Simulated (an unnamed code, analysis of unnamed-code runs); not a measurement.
**Can an added electron hop between Cr atoms in CrAsO4 (Pnma)?**

Question: does an added electron stay on the Cr atom where it is started in CrAsO4 (Pnma), and if so, how high is the barrier for a hop to another Cr site nearby? Model: a cell of 48 host atoms.

Main program and level: unnamed code; plane-wave PAW DFT, PBEsol+U; relaxation of all atoms of a supercell at fixed charge in a uniform background; PAW set soft_1.

### 1. The structure

The cell holds 48 atoms: 8 Cr, 8 As and 32 O. Its edges and angles: a = 7.880 Å, b = 10.197 Å, c = 10.987 Å, α = 43.5°, β = 62.9°, γ = 73.6°. It derives from CrAsO4 (space group Pnma). Nearest the centre at fractional (0.500, 0.250, 0.500): O26 at 1.18 Å, As16 at 2.01 Å, O37 at 2.02 Å, O48 at 2.06 Å, As13 at 2.13 Å, O27 at 2.30 Å, O45 at 2.51 Å, Cr6 at 2.55 Å.

Hubbard terms: Cr d 4.5 eV. They were chosen, not fitted, to curb self-interaction in the shells named, the trial site's among them. The two sites are Cr6 and Cr8. The cell's shortest repeat is 7.9 Å. The host's moments were started antiferromagnetic in the unit cell, high spin; both sites carry the same spin direction.

### 2. The cell without the carrier

The neutral cell is relaxed first, from small random displacements, so that bond lengths and moments with the carrier can be set beside those of a relaxed cell without it.

File neutral.relax/input.yaml:

```yaml
crystal:
  lattice:
    - [7.0e-08, 6.27739175, 4.76251965]
    - [9.01674211, 1.0e-07, 4.76251965]
    - [9.01674217, 6.27739185, 0.0]
  atoms:
    - { symbol: Cr, position: [0.25, 0.75, 0.25], spin: 3.0 }
    - { symbol: Cr, position: [0.75, 0.25, 0.75], spin: 3.0 }
    - { symbol: Cr, position: [0.25, 0.25, 0.25], spin: 3.0 }
    - { symbol: Cr, position: [0.75, 0.75, 0.75], spin: 3.0 }
    - { symbol: Cr, position: [0.0, 0.0, 0.0], spin: -3.0 }
    - { symbol: Cr, position: [0.5, 0.5, 0.5], spin: -3.0 }
    - { symbol: Cr, position: [0.0, 0.5, 0.0], spin: -3.0 }
    - { symbol: Cr, position: [0.5, 0.0, 0.5], spin: -3.0 }
    - { symbol: As, position: [0.295737, 0.226924, 0.954263] }
    - { symbol: As, position: [0.795737, 0.726924, 0.454263] }
    - { symbol: As, position: [0.226924, 0.795737, 0.523076] }
    - { symbol: As, position: [0.726924, 0.295737, 0.023076] }
    - { symbol: As, position: [0.204263, 0.273076, 0.545737] }
    - { symbol: As, position: [0.704263, 0.773076, 0.045737] }
    - { symbol: As, position: [0.273076, 0.704263, 0.976924] }
    - { symbol: As, position: [0.773076, 0.204263, 0.476924] }
    - { symbol: O, position: [0.388461, 0.783262, 0.590069] }
    - { symbol: O, position: [0.888461, 0.283262, 0.090069] }
    - { symbol: O, position: [0.283262, 0.388461, 0.738208] }
    - { symbol: O, position: [0.783262, 0.888461, 0.238208] }
    - { symbol: O, position: [0.340069, 0.488208, 0.138461] }
    - { symbol: O, position: [0.840069, 0.988208, 0.638461] }
    - { symbol: O, position: [0.488208, 0.840069, 0.033262] }
    - { symbol: O, position: [0.988208, 0.340069, 0.533262] }
    - { symbol: O, position: [0.111539, 0.716738, 0.909931] }
    - { symbol: O, position: [0.611539, 0.216738, 0.409931] }
    - { symbol: O, position: [0.216738, 0.111539, 0.761792] }
    - { symbol: O, position: [0.716738, 0.611539, 0.261792] }
    - { symbol: O, position: [0.159931, 0.011792, 0.361539] }
    - { symbol: O, position: [0.659931, 0.511792, 0.861539] }
    - { symbol: O, position: [0.011792, 0.659931, 0.466738] }
    - { symbol: O, position: [0.511792, 0.159931, 0.966738] }
    - { symbol: O, position: [0.158212, 0.022352, 0.091788] }
    - { symbol: O, position: [0.658212, 0.522352, 0.591788] }
    - { symbol: O, position: [0.022352, 0.658212, 0.727648] }
    - { symbol: O, position: [0.522352, 0.158212, 0.227648] }
    - { symbol: O, position: [0.341788, 0.477648, 0.408212] }
    - { symbol: O, position: [0.841788, 0.977648, 0.908212] }
    - { symbol: O, position: [0.477648, 0.841788, 0.772352] }
    - { symbol: O, position: [0.977648, 0.341788, 0.272352] }
    - { symbol: O, position: [0.234311, 0.355799, 0.015689] }
    - { symbol: O, position: [0.734311, 0.855799, 0.515689] }
    - { symbol: O, position: [0.355799, 0.734311, 0.394201] }
    - { symbol: O, position: [0.855799, 0.234311, 0.894201] }
    - { symbol: O, position: [0.265689, 0.144201, 0.484311] }
    - { symbol: O, position: [0.765689, 0.644201, 0.984311] }
    - { symbol: O, position: [0.144201, 0.765689, 0.105799] }
    - { symbol: O, position: [0.644201, 0.265689, 0.605799] }
basis:
  ecutwfc: 420
  xc_grid: 2
hamiltonian:
  xc: pbesol
  hubbard:
    sites: [{ species: Cr, l: d, u_eff: 4.5 }]
    projectors: ortho-atomic
  pseudopotentials: { kind: paw, paw: { folder: soft_1 }, xc_functional: pbe }
kpoints:
  mp_grid: { grid: [1, 1, 1] }
magnetization:
  spin_polarized: true
  initial_magnetization: 0
  spin_locking: { lock_magnetization: hard }
scf:
  occupations: { method: fermi_dirac, width: 0.01 }
  max_iter: 120
  lower_state_search: "off"
output:
  forces: true
relax:
  f_tol: 0.02
  max_steps: 70
  random_displacement: { amplitude: 0.04, seed: 4401 }
checkpoint:
  write: "../neutral.relax.run"
  compress: false
  write_wavefunctions: true
  write_every: 100000
```

Started as:

```
> dft run input.yaml --threads 8 --pin off --max-ram 18841MiB --backend cpu --events-out ev --progress --plain --runs-dir out
```

Numbers of over 12 decimals in the logs are rounded to 6 here.

What it wrote:

```text
[... repeated set-up lines and file paths are left out, and long positions are rounded to six places ...]
Engine: dft, aarch64-unknown-linux-gnu
Pseudopotentials: kind: paw
Pseudopotential: Cr, paw, valence charge 14, recommended cutoff 420 eV (normal), soft_1/Cr.paw
Pseudopotential: As, paw, valence charge 15, recommended cutoff 420 eV (normal), soft_1/As.paw
Pseudopotential: O, paw, valence charge 6, recommended cutoff 420 eV (normal), soft_1/O.paw
Functional definition: PBEsol
  exchange = pbesol_x
  correlation = pbesol_c
Crystal: 48 atoms, lattice volume = 539.133 Å³
Basis set: ecut = 420 eV, 10489 PW (Γ), exchange–correlation on 108×144×150 points (8 copies of the dense FFT grid, shifted against one another)
Bands: 260, of which v1, the nominal top of the filled ones, is band 212 counted from 1 (211 counted from 0)
Symmetry: 1 space group operations
k-points: 1
Non-local potential: Cr, projectors of the file, l = 0: 3, l = 1: 2, l = 2: 3, l = 3: 1
Non-local potential: As, projectors of the file, l = 0: 2, l = 1: 2, l = 2: 3, l = 3: 1
Non-local potential: O, projectors of the file, l = 0: 2, l = 1: 2, l = 2: 1
PAW form: soft (Blöchl's): semilocal exchange-correlation on the pseudo side does not see the compensation charge
PAW frozen core: Cr, regenerated for the run's functional, and the local potential with it (the file was generated under x = pbe(κ = 0.804, μ = 0.219515), c = pbe(β = 0.066725))
PAW frozen core: As, regenerated for the run's functional, and the local potential with it (the file was generated under x = pbe(κ = 0.804, μ = 0.219515), c = pbe(β = 0.066725))
[...]
[... 9 atoms left out ...]
  atom  37  O      0.00156506     0.00053346     0.00009699
  [... 1 atom left out ...]
  atom  39  O     -0.00188365     0.00080567     0.00022242
  [... 5 atoms left out ...]
  atom  45  O     -0.00206962    -0.00040139     0.00158427
  [... 2 atoms left out ...]
  atom  48  O      0.00088959    -0.00128660    -0.00098352
  max |Σ_I F_I| component: 4.00e-5 eV/Å
--- Band table (eV) ---
  k-point 0 ↑: bands = ["-64.8725", "-64.8724", "-64.8718", "-64.8717", [... 252 left out ...] "15.8181", "16.1017", "16.1021", "16.1793"]
  k-point 0 ↓: bands = ["-64.8725", "-64.8724", "-64.8718", "-64.8717", [... 252 left out ...] "15.8181", "16.1019", "16.1022", "16.1791"]
Occupation matrices written to <dir>
--- Relaxed structure (5 steps of the walk, 5 accepted, 0 SCFs on fresh bases) ---
  F+E_penalty+E_count = -83215.95473692 eV   max|allowed force component| = 3.331e-3 eV/Å
  atoms:
    - { symbol: Cr, position: [0.250079, 0.750260, 0.249624] }
    - { symbol: Cr, position: [0.750059, 0.250267, 0.749633] }
    [... 3 atoms left out ...]
    - { symbol: Cr, position: [0.500058, 0.500274, 0.499623] }
    [... 1 atom left out ...]
    - { symbol: Cr, position: [0.499838, 8.65214134819492e-5, 0.499820] }
    [... 4 atoms left out ...]
    - { symbol: As, position: [0.204381, 0.273164, 0.545287] }
    [... 2 atoms left out ...]
    - { symbol: As, position: [0.772755, 0.204423, 0.476917] }
    [... 9 atoms left out ...]
    - { symbol: O, position: [0.610795, 0.216601, 0.410682] }
    - { symbol: O, position: [0.216547, 0.111339, 0.761309] }
    [... 9 atoms left out ...]
    - { symbol: O, position: [0.341686, 0.477859, 0.407997] }
    [... 1 atom left out ...]
    - { symbol: O, position: [0.477429, 0.841684, 0.772216] }
    [... 5 atoms left out ...]
    - { symbol: O, position: [0.265922, 0.144625, 0.483746] }
    [... 2 atoms left out ...]
    - { symbol: O, position: [0.644579, 0.266340, 0.605124] }
[key lines of the parts left out:]
SCF converged after 8 iterations
Magnetization: 0.0000 μB (212.0000 up, 212.0000 down)
Free energy (F): -83215.954737 eV
Fermi energy:    8.775617 (↑ 8.775600, ↓ 8.775634) eV
```

The job ended after 18 s (8 threads of Arm Neoverse V2, shared host; peak memory 1.3 GiB; 2.2 min of CPU time).

The largest displacement from an ideal site is 0.008 Å.

### 3. The electron on the first site

The nearest neighbour or neighbours of the site start displaced and the site's starting moment is changed by the carrier's spin, since a carrier doesn't trap itself in the undistorted lattice.

File A.relax/input.yaml:

```yaml
crystal:
  lattice:
    - [7.0e-08, 6.27739175, 4.76251965]
    - [9.01674211, 1.0e-07, 4.76251965]
    - [9.01674217, 6.27739185, 0.0]
  atoms:
    - { symbol: Cr, position: [0.250079, 0.75026, 0.249624], spin: 3.0 }
    - { symbol: Cr, position: [0.750059, 0.250267, 0.749633], spin: 3.0 }
    - { symbol: Cr, position: [0.24984, 0.250068, 0.249822], spin: 3.0 }
    - { symbol: Cr, position: [0.749841, 0.75007, 0.749825], spin: 3.0 }
    - { symbol: Cr, position: [3.4e-05, 0.000252, -0.000356], spin: -3.0 }
    - { symbol: Cr, position: [0.500058, 0.500274, 0.499623], spin: -4.0 }
    - { symbol: Cr, position: [-0.00014, 0.500071, -0.000199], spin: -3.0 }
    - { symbol: Cr, position: [0.499838, 8.7e-05, 0.49982], spin: -3.0 }
    - { symbol: As, position: [0.29572, 0.227344, 0.953969] }
    - { symbol: As, position: [0.795744, 0.727331, 0.454012] }
    - { symbol: As, position: [0.226961, 0.795733, 0.522714] }
    - { symbol: As, position: [0.726949, 0.295718, 0.022733] }
    - { symbol: As, position: [0.204381, 0.273164, 0.545287] }
    - { symbol: As, position: [0.704393, 0.77316, 0.045267] }
    - { symbol: As, position: [0.272745, 0.704431, 0.976911] }
    - { symbol: As, position: [0.772755, 0.204423, 0.476917] }
    - { symbol: O, position: [0.388746, 0.783573, 0.589108] }
    - { symbol: O, position: [0.888715, 0.28351, 0.089171] }
    - { symbol: O, position: [0.27015, 0.382303, 0.752786] }
    - { symbol: O, position: [0.783556, 0.889247, 0.237996] }
    - { symbol: O, position: [0.339038, 0.488407, 0.138809] }
    - { symbol: O, position: [0.839019, 0.988387, 0.638833] }
    - { symbol: O, position: [0.488384, 0.839528, 0.033071] }
    - { symbol: O, position: [0.988386, 0.339551, 0.533078] }
    - { symbol: O, position: [0.110788, 0.716594, 0.91067] }
    - { symbol: O, position: [0.610795, 0.216601, 0.410682] }
    - { symbol: O, position: [0.216547, 0.111339, 0.761309] }
    - { symbol: O, position: [0.729965, 0.618344, 0.246445] }
    - { symbol: O, position: [0.160555, 0.01173, 0.360917] }
    - { symbol: O, position: [0.660592, 0.511734, 0.860903] }
    - { symbol: O, position: [0.011753, 0.661001, 0.466214] }
    - { symbol: O, position: [0.511727, 0.161032, 0.96617] }
    - { symbol: O, position: [0.158478, 0.022656, 0.091213] }
    - { symbol: O, position: [0.667708, 0.524103, 0.596496] }
    - { symbol: O, position: [0.022267, 0.65841, 0.727423] }
    - { symbol: O, position: [0.522231, 0.158441, 0.227425] }
    - { symbol: O, position: [0.332411, 0.476426, 0.402776] }
    - { symbol: O, position: [0.841678, 0.977864, 0.908] }
    - { symbol: O, position: [0.477429, 0.841684, 0.772216] }
    - { symbol: O, position: [0.97744, 0.341661, 0.272217] }
    - { symbol: O, position: [0.233811, 0.355564, 0.01587] }
    - { symbol: O, position: [0.733835, 0.855601, 0.515858] }
    - { symbol: O, position: [0.346866, 0.748283, 0.387848] }
    - { symbol: O, position: [0.855489, 0.234166, 0.894203] }
    - { symbol: O, position: [0.265922, 0.144625, 0.483746] }
    - { symbol: O, position: [0.765954, 0.644622, 0.983724] }
    - { symbol: O, position: [0.144539, 0.766304, 0.105158] }
    - { symbol: O, position: [0.653218, 0.252242, 0.61146] }
total_charge: -1
basis:
  ecutwfc: 420
  xc_grid: 2
hamiltonian:
  xc: pbesol
  hubbard:
    sites: [{ species: Cr, l: d, u_eff: 4.5 }]
    projectors: ortho-atomic
  pseudopotentials: { kind: paw, paw: { folder: soft_1 }, xc_functional: pbe }
kpoints:
  mp_grid: { grid: [1, 1, 1] }
magnetization:
  spin_polarized: true
  initial_magnetization: -1
  spin_locking: { lock_magnetization: hard }
scf:
  occupations: { method: fermi_dirac, width: 0.01 }
  max_iter: 120
  lower_state_search: "off"
output:
  forces: true
relax:
  f_tol: 0.015
  max_steps: 70
  escape_saddle: false
checkpoint:
  write: "../A.relax.run"
  compress: false
  write_wavefunctions: true
  write_every: 100000
```

What it wrote:

```text
[...]
Crystal: 48 atoms, lattice volume = 539.133 Å³
Basis set: ecut = 420 eV, 10489 PW (Γ), exchange–correlation on 108×144×150 points (8 copies of the dense FFT grid, shifted against one another)
Bands: 261, of which v1, the nominal top of the filled ones, is band 213 counted from 1 (212 counted from 0)
Symmetry: 1 space group operations
[...]
k-points: 1
[...]
Starting moments: Σ|m| = 25 μB on 8 of 48 sites
[...]
SCF iter   1: F=—  HF=-83199.698279 eV  |F-HF|=—  |Δ(HF+E_count)|=         —  Δρ=4.60e-2 (↑4.60e-2 ↓4.60e-2)  dr2=3.62e1  dr2_m=2.38e0  M=-1.000 μB ∫|m|=29.873 μB  β_m=0.30  ethr=3.10e-3  ⟨swp⟩=6.0  Hψ=1756  notcnv=0  defer=43
[...]
SCF iter  12: F=-83205.688422 eV  HF=-83205.688422 eV  |F-HF|=3.75e-7  |Δ(HF+E_count)|=   1.04e-5  Δρ=2.83e-5 (↑1.35e-5 ↓2.83e-5)  dr2=4.29e-6  dr2_m=8.52e-7  M=-1.000 μB ∫|m|=26.692 μB  ethr=1.32e-9  ⟨swp⟩=4.0  Hψ=1606  notcnv=0
SCF 1 converged in 12 iterations: F = -83205.688422 eV  dr2 = 4.29e-6
[...]
relax step   1: F+E_penalty+E_count = -83205.68842212 eV  Δ(F+E_penalty+E_count) = +0.000e0 eV  max|allowed force component| = 1.938e0 eV/Å  Δτ_max = 0.0000 Å  (12 SCF iters, dr2 threshold 5.63e-6 eV, accepted)
[...]
relax step   2: F+E_penalty+E_count = -83205.99439117 eV  Δ(F+E_penalty+E_count) = -3.060e-1 eV  max|allowed force component| = 8.174e-1 eV/Å  Δτ_max = 0.0476 Å  (6 SCF iters, dr2 threshold 1.00e-4 eV, accepted)
relax step   3: F+E_penalty+E_count = -83206.08515951 eV  Δ(F+E_penalty+E_count) = -9.077e-2 eV  max|allowed force component| = 1.219e-1 eV/Å  Δτ_max = 0.0514 Å  (8 SCF iters, dr2 threshold 4.18e-5 eV, accepted)
relax step   4: F+E_penalty+E_count = -83205.96558243 eV  Δ(F+E_penalty+E_count) = +1.196e-1 eV  max|allowed force component| = 5.702e-1 eV/Å  Δτ_max = 0.1778 Å  (11 SCF iters, dr2 threshold 9.28e-7 eV, rejected (line search))
relax step   5: F+E_penalty+E_count = -83206.10211044 eV  Δ(F+E_penalty+E_count) = -1.695e-2 eV  max|allowed force component| = 5.406e-2 eV/Å  Δτ_max = 0.0394 Å  (14 SCF iters, accepted)
relax step   6: F+E_penalty+E_count = -83206.10314385 eV  Δ(F+E_penalty+E_count) = -1.033e-3 eV  max|allowed force component| = 1.730e-2 eV/Å  Δτ_max = 0.0136 Å  (9 SCF iters, accepted)
SCF iter   1: F=—  HF=-83206.102234 eV  |F-HF|=—  |Δ(HF+E_count)|=         —  Δρ=1.72e-4 (↑1.72e-4 ↓1.61e-4)  dr2=1.48e-4  dr2_m=1.05e-5  M=-1.000 μB ∫|m|=26.660 μB  β_m=0.30  ethr=3.24e-7  ⟨swp⟩=4.0  Hψ=1153  notcnv=0  defer=79
[...]
SCF iter   6: F=-83206.103276 eV  HF=-83206.103276 eV  |F-HF|=4.74e-9  |Δ(HF+E_count)|=   1.47e-7  Δρ=2.44e-6 (↑2.37e-6 ↓2.44e-6)  dr2=4.96e-8  dr2_m=7.02e-9  M=-1.000 μB ∫|m|=26.659 μB  ethr=2.35e-11  ⟨swp⟩=2.5  Hψ=1834  notcnv=0
SCF 7 converged in 6 iterations: F = -83206.103276 eV  dr2 = 4.96e-8
relax step   7: F+E_penalty+E_count = -83206.10327551 eV  Δ(F+E_penalty+E_count) = -1.317e-4 eV  max|allowed force component| = 7.752e-3 eV/Å  Δτ_max = 0.0025 Å  (6 SCF iters, accepted)
NSCF: frozen V_eff on 1 k-points
[...]
SCF converged after 6 iterations
[...]
Magnetization: -1.0000 μB (212.0000 up, 213.0000 down)
Absolute magnetization: 26.7405 μB (∫|ρ↑−ρ↓|, with the PAW one-centre terms)
[...]
Per-site moments (μB) at R_I (Å): [(2.413362, 0.793982), (2.413303, 0.793959), (2.418579, 0.794604), [... 45 left out ...]
Free energy (F): -83206.103276 eV
[...]
Internal energy: -83206.103276 eV  (E = F + TS)
E sigma→0 (E₀):  -83206.103276 eV
Fermi energy:    9.787860 (↑ 8.842923, ↓ 9.787862) eV
[...]
--- Forces (eV/Å), atoms counted from 1 ---
  atom   1  Cr     0.00020113    -0.00377008     0.00274592
  atom   2  Cr    -0.00005729     0.00372252    -0.00271786
  [... 3 atoms left out ...]
  atom   6  Cr     0.00005043     0.00000564    -0.00004663
  [... 1 atom left out ...]
  atom   8  Cr     0.00001974     0.00002421     0.00000813
  [... 4 atoms left out ...]
  atom  13  As    -0.00552981    -0.00026387    -0.00281700
  [... 2 atoms left out ...]
  atom  16  As     0.00404060     0.00010646    -0.00065254
  [... 9 atoms left out ...]
  atom  26  O      0.00088747     0.00045648    -0.00064204
  atom  27  O     -0.00149891    -0.00302113     0.00763229
  [... 9 atoms left out ...]
  atom  37  O     -0.00022173     0.00440773    -0.00008394
  [... 1 atom left out ...]
  atom  39  O      0.00572334     0.00159246    -0.00154689
  [... 5 atoms left out ...]
  atom  45  O      0.00218557    -0.00194061     0.00016224
  [... 2 atoms left out ...]
  atom  48  O     -0.00419129     0.00607958    -0.00052116
  max |Σ_I F_I| component: 1.30e-5 eV/Å
--- Band table (eV) ---
[...]
Occupation matrices written to <dir>
--- Relaxed structure (7 steps of the walk, 6 accepted, 0 SCFs on fresh bases) ---
  F+E_penalty+E_count = -83206.10327551 eV   max|allowed force component| = 7.752e-3 eV/Å
  atoms:
    - { symbol: Cr, position: [0.252441, 0.751543, 0.245700] }
    - { symbol: Cr, position: [0.747512, 0.248846, 0.753715] }
    [... 3 atoms left out ...]
    - { symbol: Cr, position: [0.499978, 0.500203, 0.499700] }
    [... 1 atom left out ...]
    - { symbol: Cr, position: [0.499914, 0.000140, 0.499763] }
    [... 4 atoms left out ...]
    - { symbol: As, position: [0.198324, 0.278149, 0.539273] }
    [... 2 atoms left out ...]
    - { symbol: As, position: [0.772957, 0.204032, 0.480578] }
    [... 9 atoms left out ...]
    - { symbol: O, position: [0.612219, 0.214191, 0.413803] }
    - { symbol: O, position: [0.211364, 0.120229, 0.755431] }
    [... 9 atoms left out ...]
    - { symbol: O, position: [0.333054, 0.483781, 0.385698] }
    [... 1 atom left out ...]
    - { symbol: O, position: [0.477545, 0.843544, 0.770674] }
    [... 5 atoms left out ...]
    - { symbol: O, position: [0.263449, 0.142846, 0.484192] }
    [... 2 atoms left out ...]
    - { symbol: O, position: [0.644870, 0.257445, 0.614086] }
```

Wall time 30 s (8 threads); peak memory 1.3 GiB.

Relaxation path:

```csv
step,energy less that of the first step (eV),largest force component (eV/Å)
1,0.0000,1.9381
2,-0.3060,0.8174
3,-0.3967,0.1219
4,-0.2772,0.5702
5,-0.4137,0.0541
6,-0.4147,0.0173
7,-0.4149,0.0078
```

Relaxation step 4 was tried and not accepted.

The atoms that moved most (Å):

```csv
atom,dx,dy,dz,length
O34,0.088,0.103,-0.040,0.141
O37,-0.088,-0.103,0.038,0.141
O28,0.009,0.051,-0.065,0.083
O19,-0.010,-0.051,0.063,0.082
O48,0.071,-0.036,-0.015,0.081
O43,-0.071,0.036,0.014,0.080
O24,-0.008,-0.048,-0.060,0.077
O20,-0.028,0.069,-0.019,0.077
```

The moves above count from the input, in which the site's nearest neighbours were already displaced; the distances below compare with the cell without the carrier.

Distances from Cr6 without and with the electron:

```csv
atom,without (Å),with (Å)
O28,1.94,2.00
O19,1.94,2.00
O43,2.00,2.05
O48,2.00,2.05
O37,2.06,2.29
O34,2.06,2.29
```

The largest changes of the moments are -0.62 μB on Cr6, -0.03 μB on O37 and -0.03 μB on O34. The largest part sits on the chosen site.

(Part 1 of 2 ends here.)

[Logs are printed without paths, hosts, clocks, repeated set-up lines and the standing remarks that a program may print on its own settings, such as how far it seeks lower states.]

[Hosts, paths, dates, database ids (printed as entryN), source tags and the programs' standing remarks are cut or masked in the printed files.]
